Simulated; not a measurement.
# The 1T-NiTe2 monolayer under a gate

Wanted: Fermi level and gate voltage of the 1T-NiTe2 monolayer as it is charged.

Program: an electronic-structure code. Level of theory: plane-wave DFT, PBE-D3(BJ), built-in PAW. Results are calculated unless marked as measured.

## Step 1: Set-up

The cell holds 3 atoms: 2 Te and 1 Ni. Its edges and angles: a = 3.780 Å, b = 3.780 Å, c = 36.004 Å, α = 90.0°, β = 90.0°, γ = 120.0°. Vacuum lies along c.

## Step 2: Relaxation

The starting cell is a guess, so the in-plane lattice and the atoms are relaxed first, with the slab cut off from its images along the normal.

File input.yaml:

```yaml
crystal:
  lattice:
    - [3.78, 0.0, 0.0]
    - [-1.89, 3.2735760263, 0.0]
    - [0.0, 0.0, 36.0039616611]
  atoms:
    - { symbol: Te, position: [0.6666666667, 0.3333333333, 0.4652265814] }
    - { symbol: Ni, position: [0.0, 0.0, 0.5] }
    - { symbol: Te, position: [0.3333333333, 0.6666666667, 0.5347734186] }
  periodic: [true, true, false]
kpoints:
  mp_grid: { grid: [12, 12, 1] }
hamiltonian:
  xc: pbe
  dispersion: d3bj
scf:
  occupations: { method: fermi_dirac, width: 0.05 }
  convergence: { dr2_threshold: 1.0e-09 }
relax:
  f_tol: 0.004
  max_steps: 90
  cell: {}
output:
  write_potential: true
  write_density: true
  volumetric_format: npy
```

Run with:

```
$ dft run input.yaml --threads 4 --pin off --max-ram 16384MiB --backend cpu --events-out ev --progress --plain --runs-dir out
```

Numbers of over 12 decimals in the logs are rounded to 6 here.

Output:

```text
Warning: relax.cell: scf.convergence.dr2_threshold = 1e-9 eV is looser than the 1.91878355631e-10 eV advised for a relaxation that steers and ends on the stress (1e-10 eV for each atom of the cell: 3, times the square of relax.cell.stress_2d_tol = 0.05 N/m over 12.5 Å (the atoms' height at the walk's start and 5 Å past either face), 3.999e-2 GPa, over a crystal's default 0.05). What an SCF threshold leaves in a stress goes as its square root, and in the free energy as the threshold itself, and one threshold admits the most on a small cell: [figures from the program's tests cut] Set scf.convergence.dr2_threshold to 1.91878355631e-10 eV or tighter. [rest of the remark cut]
Engine: dft, x86_64-unknown-linux-gnu
Pseudopotentials: kind: paw
Pseudopotential: Te, paw, valence charge 16, recommended cutoff 420 eV (normal), Te.paw
Pseudopotential: Ni, paw, valence charge 18, recommended cutoff 420 eV (normal), Ni.paw
Functional definition: PBE
  parameter kappa = 0.804
  parameter beta = 0.066725
  exchange = pbe_x(kappa = kappa, mu = beta*pi^2/3)
  correlation = pbe_c(beta = beta)
Crystal: 3 atoms, lattice volume = 445.517 Å³
Basis set: ecut = 420 eV, 8749 PW (Γ), exchange–correlation on 54×54×486 points (8 copies of the dense FFT grid, shifted against one another)
Bands: 30, of which v1, the nominal top of the filled ones, is band 25 counted from 1 (24 counted from 0)
Symmetry: 12 space group operations
Space group: P-3m1 (ITA 164), of the structure as read, at distance tolerance 7.6e-5 Å
k-points: 19 of 144
Non-local potential: Te, projectors of the file, l = 0: 2, l = 1: 2, l = 2: 2, l = 3: 2
Non-local potential: Ni, projectors of the file, l = 0: 3, l = 1: 2, l = 2: 3, l = 3: 1
PAW form: soft (Blöchl's): semilocal exchange-correlation on the pseudo side does not see the compensation charge
PAW one-centre angular grid: Te, 590 points (default); XC on 64 Gauss nodes
PAW one-centre angular grid: Ni, 590 points (default); XC on 64 Gauss nodes
Initial density: superposition of atomic densities (neutral atoms: chi_scale 0, normalization atom), corrected by the library's trained network
Initial wavefunctions: pseudopotential atomic-orbital guess
Functional: x = pbe(κ = 0.804, μ = 0.219515), c = pbe(β = 0.066725)
SCF iter   1: F=—  HF=-19800.934822 eV  |F-HF|=—  |Δ(HF+E_count)|=         —  Δρ=3.25e-3  dr2=3.93e-2  ethr=1.77e-3  ⟨swp⟩=16.3  Hψ=4077  notcnv=0
preconditioner: auto → LDOS  [insulator: Δε(μ)=0.165 eV  Ē_g=7.903 eV  σ=0.050 eV  W_gap=0.60  n_scr=20 (ndim 8)  ℏωp=8.3 eV  f_vac=0.813  D(μ)=0.77/eV (n_scr^D=6)  ε∞_Penn≈2.1  β→1.0]
SCF iter   2: F=—  HF=-19800.938467 eV  |F-HF|=—  |Δ(HF+E_count)|=   3.64e-3  Δρ=6.46e-3  dr2=1.46e-1  ethr=7.87e-5  ⟨swp⟩=4.2  Hψ=1625  notcnv=0  defer=1
SCF iter   3: F=—  HF=-19800.928703 eV  |F-HF|=—  |Δ(HF+E_count)|=   9.76e-3  Δρ=1.65e-3  dr2=8.15e-3  ethr=7.87e-5  ⟨swp⟩=3.2  Hψ=977  notcnv=0  defer=1
SCF iter   4: F=—  HF=-19800.928002 eV  |F-HF|=—  |Δ(HF+E_count)|=   7.01e-4  Δρ=2.12e-4  dr2=2.76e-4  ethr=1.63e-5  ⟨swp⟩=3.1  Hψ=955  notcnv=0  defer=1
SCF iter   5: F=—  HF=-19800.927962 eV  |F-HF|=—  |Δ(HF+E_count)|=   4.01e-5  Δρ=1.04e-4  dr2=3.00e-5  ethr=5.51e-7  ⟨swp⟩=2.9  Hψ=902  notcnv=0  defer=1
SCF iter   6: F=—  HF=-19800.927938 eV  |F-HF|=—  |Δ(HF+E_count)|=   2.41e-5  Δρ=4.67e-5  dr2=7.17e-6  ethr=6.00e-8  ⟨swp⟩=3.6  Hψ=1189  notcnv=0  defer=1
SCF iter   7: F=—  HF=-19800.927940 eV  |F-HF|=—  |Δ(HF+E_count)|=   1.95e-6  Δρ=1.60e-5  dr2=8.56e-7  ethr=1.43e-8  ⟨swp⟩=2.0  Hψ=664  notcnv=0  defer=1
SCF iter   8: F=—  HF=-19800.928025 eV  |F-HF|=—  |Δ(HF+E_count)|=   8.55e-5  Δρ=3.19e-6  dr2=3.22e-8  ethr=1.71e-9  ⟨swp⟩=2.2  Hψ=826  notcnv=0  defer=1
SCF iter   9: F=-19800.928025 eV  HF=-19800.928025 eV  |F-HF|=2.79e-9  |Δ(HF+E_count)|=  7.89e-10  Δρ=1.51e-7  dr2=6.86e-11  ethr=2.00e-12  ⟨swp⟩=11.2  Hψ=4948  notcnv=0
SCF 1 converged in 9 iterations: F = -19800.928025 eV  dr2 = 6.86e-11
  greatest PAW one-centre occupation: 1.000 electrons in one spin orbital (limit 2), on the Ni atom at site 1 (counted from 0), in its partial waves of l = 1
relax step   1: F+E_penalty+E_count = -19800.92802531 eV  Δ(F+E_penalty+E_count) = +0.000e0 eV  max|allowed force component| = 9.849e-1 eV/Å  Δτ_max = 0.0000 Å  P = +2.027 N/m  Ω = 445.517 Å³  fix = [c, alpha, beta]  reactions: c +0.000 N/m  (9 SCF iters, accepted)
Crystal: 3 atoms, lattice volume = 437.729 Å³
Basis set: ecut = 420 eV, 8617 PW (Γ), exchange–correlation on 54×54×486 points (8 copies of the dense FFT grid, shifted against one another)
Initial density: handed on by an earlier stage of this run
Initial wavefunctions: those handed on with the density
iter 1 solved again at ethr=8.64e-5 eV; its pass at ethr=3.10e-3 eV (dr2=4.32e-2 eV) is discarded
SCF iter   1: F=—  HF=-19801.003223 eV  |F-HF|=—  |Δ(HF+E_count)|=         —  Δρ=4.68e-3  dr2=4.39e-2  ethr=8.64e-5  ⟨swp⟩=2.9  Hψ=4384  notcnv=0
preconditioner: auto → LDOS  [metal: Δε(μ)=0.054 eV  Ē_g=7.521 eV  σ=0.050 eV  W_gap=0.25  n_scr=20 (ndim 8)  ℏωp=8.3 eV  f_vac=0.800  D(μ)=2.57/eV (n_scr^D=10)  β→1.0]
SCF iter   2: F=—  HF=-19800.999549 eV  |F-HF|=—  |Δ(HF+E_count)|=   3.67e-3  Δρ=1.84e-3  dr2=8.28e-3  ethr=8.64e-5  ⟨swp⟩=3.6  Hψ=1277  notcnv=0
SCF iter   3: F=—  HF=-19800.998923 eV  |F-HF|=—  |Δ(HF+E_count)|=   6.27e-4  Δρ=1.58e-3  dr2=7.77e-3  ethr=1.66e-5  ⟨swp⟩=3.0  Hψ=1306  notcnv=0
SCF iter   4: F=—  HF=-19800.998909 eV  |F-HF|=—  |Δ(HF+E_count)|=   1.36e-5  Δρ=4.13e-4  dr2=6.52e-4  ethr=1.55e-5  ⟨swp⟩=2.8  Hψ=836  notcnv=0
SCF iter   5: F=—  HF=-19800.998825 eV  |F-HF|=—  |Δ(HF+E_count)|=   8.37e-5  Δρ=3.25e-4  dr2=2.90e-4  ethr=1.30e-6  ⟨swp⟩=3.6  Hψ=1264  notcnv=0
SCF iter   6: F=—  HF=-19800.998782 eV  |F-HF|=—  |Δ(HF+E_count)|=   4.33e-5  Δρ=3.83e-5  dr2=6.23e-6  ethr=5.81e-7  ⟨swp⟩=2.3  Hψ=803  notcnv=0
SCF iter   7: F=—  HF=-19800.998804 eV  |F-HF|=—  |Δ(HF+E_count)|=   2.16e-5  Δρ=2.16e-5  dr2=1.75e-6  ethr=1.25e-8  ⟨swp⟩=3.4  Hψ=1312  notcnv=0
SCF iter   8: F=—  HF=-19800.998893 eV  |F-HF|=—  |Δ(HF+E_count)|=   8.97e-5  Δρ=2.45e-5  dr2=1.89e-6  ethr=3.49e-9  ⟨swp⟩=2.3  Hψ=796  notcnv=0
SCF iter   9: F=—  HF=-19800.998893 eV  |F-HF|=—  |Δ(HF+E_count)|=   7.94e-8  Δρ=6.98e-6  dr2=1.43e-7  ethr=3.49e-9  ⟨swp⟩=1.7  Hψ=669  notcnv=0  defer=1
SCF iter  10: F=—  HF=-19800.998894 eV  |F-HF|=—  |Δ(HF+E_count)|=   3.95e-7  Δρ=7.24e-7  dr2=1.10e-9  ethr=2.87e-10  ⟨swp⟩=2.9  Hψ=852  notcnv=0  defer=1
SCF iter  11: F=-19800.998894 eV  HF=-19800.998894 eV  |F-HF|=1.09e-9  |Δ(HF+E_count)|=   1.64e-7  Δρ=3.58e-7  dr2=4.31e-10  ethr=2.00e-12  ⟨swp⟩=12.2  Hψ=4398  notcnv=0
[...]
relax step   5: F+E_penalty+E_count = -19801.03930497 eV  Δ(F+E_penalty+E_count) = -2.819e-4 eV  max|allowed force component| = 1.074e-2 eV/Å  Δτ_max = 0.0049 Å  P = -0.065 N/m  Ω = 430.295 Å³  energy of the carried Pulay correction = +5.383e-4 eV  fix = [c, alpha, beta]  reactions: c -0.000 N/m  (9 SCF iters, accepted)
[...]
relax step   6: F+E_penalty+E_count = -19801.04010620 eV  Δ(F+E_penalty+E_count) = -8.012e-4 eV  max|allowed force component| = 2.535e-3 eV/Å  Δτ_max = 0.0171 Å  P = -0.059 N/m  Ω = 425.920 Å³  energy of the carried Pulay correction = +6.964e-4 eV  fix = [c, alpha, beta]  reactions: c -0.000 N/m  (8 SCF iters, accepted)
[...]
relax step   7: F+E_penalty+E_count = -19801.04087887 eV  Δ(F+E_penalty+E_count) = -7.727e-4 eV  max|allowed force component| = 5.716e-3 eV/Å  Δτ_max = 0.0284 Å  P = +0.016 N/m  Ω = 418.359 Å³  energy of the carried Pulay correction = +9.736e-4 eV  fix = [c, alpha, beta]  reactions: c +0.000 N/m  (9 SCF iters, accepted)
[...]
relax step   8: F+E_penalty+E_count = -19801.04077818 eV  Δ(F+E_penalty+E_count) = +1.007e-4 eV  max|allowed force component| = 3.809e-3 eV/Å  Δτ_max = 0.0106 Å  P = -0.018 N/m  Ω = 421.100 Å³  energy of the carried Pulay correction = +8.725e-4 eV  fix = [c, alpha, beta]  reactions: c -0.000 N/m  (8 SCF iters, accepted)
[...]
relax step   9: F+E_penalty+E_count = -19801.04086907 eV  Δ(F+E_penalty+E_count) = -9.090e-5 eV  max|allowed force component| = 5.439e-4 eV/Å  Δτ_max = 0.0048 Å  P = -0.003 N/m  Ω = 419.847 Å³  energy of the carried Pulay correction = +9.186e-4 eV  fix = [c, alpha, beta]  reactions: c -0.000 N/m  (7 SCF iters, accepted)
Basis set: ecut = 420 eV, 8209 PW (Γ), exchange–correlation on 50×50×486 points (8 copies of the dense FFT grid, shifted against one another)
Initial wavefunctions: pseudopotential atomic-orbital guess (no wavefunctions were taken with the density)
iter 1 solved again at ethr=2.43e-6 eV; its pass at ethr=3.10e-3 eV (dr2=1.22e-3 eV) is discarded
SCF iter   1: F=—  HF=-19801.039879 eV  |F-HF|=—  |Δ(HF+E_count)|=         —  Δρ=2.65e-5  dr2=5.00e-7  ethr=2.43e-6  ⟨swp⟩=5.1  Hψ=5928  notcnv=0
eigensolver tolerance schedule: the retry pair's looser diagonalisation over-reported the residual by 2427.63 of it (diagonalisation noise at an unbounded share of the residual, at the tolerance the schedule requests for it); recorded, not acted on — ethr = c·dr2/N_el stays at c = 1.0e-1
preconditioner: auto → LDOS  [metal: Δε(μ)=0.065 eV  Ē_g=7.740 eV  σ=0.050 eV  W_gap=0.31  n_scr=20 (ndim 8)  ℏωp=8.5 eV  f_vac=0.801  D(μ)=2.39/eV (n_scr^D=10)  β→1.0]
SCF iter   2: F=—  HF=-19801.039961 eV  |F-HF|=—  |Δ(HF+E_count)|=   8.19e-5  Δρ=1.55e-4  dr2=7.38e-5  ethr=1.00e-9  ⟨swp⟩=5.5  Hψ=2027  notcnv=0
SCF iter   3: F=—  HF=-19801.039947 eV  |F-HF|=—  |Δ(HF+E_count)|=   1.35e-5  Δρ=5.04e-5  dr2=1.15e-5  ethr=1.00e-9  ⟨swp⟩=3.5  Hψ=1230  notcnv=0
SCF iter   4: F=—  HF=-19801.039953 eV  |F-HF|=—  |Δ(HF+E_count)|=   5.91e-6  Δρ=4.94e-5  dr2=6.34e-6  ethr=1.00e-9  ⟨swp⟩=3.3  Hψ=1279  notcnv=0
SCF iter   5: F=—  HF=-19801.039953 eV  |F-HF|=—  |Δ(HF+E_count)|=   5.12e-7  Δρ=4.13e-6  dr2=9.16e-8  ethr=1.00e-9  ⟨swp⟩=3.1  Hψ=1271  notcnv=0
SCF iter   6: F=—  HF=-19801.039954 eV  |F-HF|=—  |Δ(HF+E_count)|=   1.01e-6  Δρ=7.72e-7  dr2=1.48e-9  ethr=1.83e-10  ⟨swp⟩=3.6  Hψ=1198  notcnv=0
SCF iter   7: F=-19801.039954 eV  HF=-19801.039954 eV  |F-HF|=1.29e-8  |Δ(HF+E_count)|=   3.10e-7  Δρ=2.15e-7  dr2=2.36e-10  ethr=2.00e-12  ⟨swp⟩=18.5  Hψ=4780  notcnv=0
SCF 10 converged in 7 iterations: F = -19801.039954 eV  dr2 = 2.36e-10
relax step  10: F+E_penalty+E_count = -19801.03995397 eV  Δ(F+E_penalty+E_count) = +9.151e-4 eV  max|allowed force component| = 5.890e-4 eV/Å  Δτ_max = 0.0000 Å  P = -0.002 N/m  Ω = 419.847 Å³  fix = [c, alpha, beta]  reactions: c -0.000 N/m  stress off target by 2.15e-3 N/m on what of the cell is left free  SCF on the basis re-selected at this cell (its energy is not comparable with the rows above)  (7 SCF iters)
basis re-selected at this cell: Δ(F+E_penalty+E_count) = +9.151e-4 eV, ΔP = +0.001 N/m vs the last step (what re-selecting the basis moved, of the pressure what is left beyond the Pulay correction that the steps carried, after the strain that the cell walked since its last selection, with what the two solves' SCF thresholds leave and, on support functions, any second-order correction that the steps lacked; it is no measure of the basis error at this ecutwfc). The dense FFT grid was sized anew with the basis: this SCF ran on 25×25×243 points, the steps before it on 27×27×243, so part of this shift can come from that change (see relax.cell in the input reference). [rest of the remark cut]
WARN: The input density's exchange-correlation potential varies sharply where the density is thin. Do not read a vacuum level from v_tot or v_xc, or from such a field of the output density. On a cell that repeats whose density bears no net charge and no dipole along the vacuum's axis use v_es (v_loc + v_h of the components); under efield.dipole_correction with no amplitude use v_es + v_field, which holds any external [...]
SCF converged after 7 iterations
Free energy (F): -19801.039954 eV
Harris-Foulkes:  -19801.039954 eV  (|F-HF|=1.29e-8)
Internal energy: -19801.021143 eV  (E = F + TS)
E sigma→0 (E₀):  -19801.030549 eV
Entropy (-TS):   -0.018811 eV (-6.270 meV/atom)
Fermi energy:    -4.476370 eV
--- Per-component energies (eV) ---
  E_band       = -1658.335842
  E_kinetic    = 645.376422
  E_local      = -153449.521943  (includes V_loc(G=0)·N_el)
  E_nonlocal   = 16.366442
  E_hartree    = 76367.918298
  E_xc         = -333.452726
  E_vxc        = -317.727017  (∫ρ·V_xc dr)
  E_paw        = -10956.368203  (= ΣΔE_a)
  E_vpaw       = -1288.668802  (= ΣTr[D̂ρ^β])
  E_aug_tail   = 0.000051  (compensation charges beyond the density's cutoff)
  E_ewald      = 67909.640135
  E_disp       = -0.979620  (pairwise vdW)
  E_smearing   = -0.018811  (= −TS)
  E_closure    = -0.000000  (closes the sum)
  Σ components = -19801.039954   (vs F -19801.039954, Δ=0.00e0)
--- Forces (eV/Å), atoms counted from 1 ---
  atom   1  Te     0.00000000     0.00000000    -0.00058897
  atom   2  Ni     0.00000000     0.00000000     0.00000000
  atom   3  Te    -0.00000000    -0.00000000     0.00058897
  max |Σ_I F_I| component: 2.17e-19 eV/Å
--- 2D stress c σ (N/m, compression-positive) ---
       -0.002153      -0.000000      -0.000000
       -0.000000      -0.002153      -0.000000
       -0.000000      -0.000000      -0.000000
  P = ½ c Tr σ = -0.0022 N/m
--- Band table (eV; the first three rows and the last of 19) ---
  k-point 0: bands = [... 21 lower, -6.3947, -5.6438, -3.6952, -3.6952, -2.5613, -2.5613, -0.7474, -0.3824, ... 1 higher]
  k-point 1: bands = [... 21 lower, -6.4331, -5.5153, -4.2772, -3.8975, -3.0838, -2.6124, -0.6213, -0.2901, ... 1 higher]
  k-point 2: bands = [... 21 lower, -6.5585, -5.3429, -5.1969, -4.3851, -4.0086, -2.7414, -0.3107, -0.0433, ... 1 higher]
  k-point 18: bands = [... 21 lower, -7.4323, -6.7133, -6.1514, -6.1514, -4.2790, -4.2790, -0.3037, 1.7354, ... 1 higher]
  the weakly bound empty levels are not read free of the cell's end (no_gap_told)
--- Relaxed structure (9 steps of the walk, 9 accepted, 1 SCFs on fresh bases) ---
  F+E_penalty+E_count = -19801.03995397 eV   max|allowed force component| = 5.890e-4 eV/Å   (the final SCF, on the basis selected at the relaxed cell)
  cell:  # Å, volume = 419.8471 Å³
    - [3.669485, 0.0, 0]
    - [-1.834743, 3.177867, 0]
    - [0, 0, 36.0039616611]
  atoms:
    - { symbol: Te, position: [0.666667, 0.333333, 0.460153] }
    - { symbol: Ni, position: [0, 0, 0.500000] }
    - { symbol: Te, position: [0.333333, 0.666667, 0.539847] }
```

Run time: 30 s. Hardware: 4 threads of Intel Xeon Platinum 8559C (Emerald Rapids), shared host; peak memory 0.96 GiB; 1.8 min of CPU time.

The steps of the relaxation:

```csv
step,energy less that of the first step (eV),largest force component (eV/Å),volume (Å³)
1,0.0000,0.9849,445.52
2,-0.0709,0.4840,437.73
3,-0.1082,0.1229,433.68
4,-0.1110,0.0230,431.25
5,-0.1113,0.0107,430.29
6,-0.1121,0.0025,425.92
7,-0.1129,0.0057,418.36
8,-0.1128,0.0038,421.10
9,-0.1128,0.0005,419.85
10*,-0.1119,0.0006,419.85
```

Relaxation steps marked * repeat the geometry before them on a plane-wave basis chosen anew for their cell, so energy and pressure can jump there.

The run keeps the 12 symmetry operations that it works with, so distortions that break them were not tested.

```csv
cell as run,before,after,change
a (Å),3.780,3.669,-2.9 %
b (Å),3.780,3.669,-2.9 %
```

The atoms that moved most (Å, along periodic axes as changes of fractional coordinates times the final cell, across vacuum about the mean position):

```csv
atom,dx,dy,dz,length
Te3,0.000,0.000,0.183,0.183
Te1,0.000,0.000,-0.183,0.183
```

The relaxed structure:

```cif
data_structure
_symmetry_space_group_name_H-M 'P 1'
_symmetry_Int_Tables_number 1
_cell_length_a 3.6695
_cell_length_b 3.6695
_cell_length_c 36.0040
_cell_angle_alpha 90.000
_cell_angle_beta 90.000
_cell_angle_gamma 120.000
_cell_volume 419.85
loop_
_atom_site_label
_atom_site_type_symbol
_atom_site_fract_x
_atom_site_fract_y
_atom_site_fract_z
_atom_site_occupancy
Te1 Te 0.66667 0.33333 0.46015 1
Ni2 Ni 0.00000 0.00000 0.50000 1
Te3 Te 0.33333 0.66667 0.53985 1
```

Numbers from this step:

```yaml
energy_at_zero_smearing: -19801.0305 eV
```

The lattice constant a goes from 3.780 to 3.669 Å.

(Part 1 of 3 ends here.)

[Logs are printed without paths, hosts, clocks, repeated set-up lines and the standing remarks that a program may print on its own settings, such as how far it seeks lower states.]

[Hosts, paths, dates, database ids (printed as entryN), source tags and the programs' standing remarks are cut or masked in the printed files.]

[Maps of the electrostatic potential energy from the program leave out the sawtooth potential of an applied field or a dipole correction, so their vacuum need not be flat; planar profiles and work functions include it.]
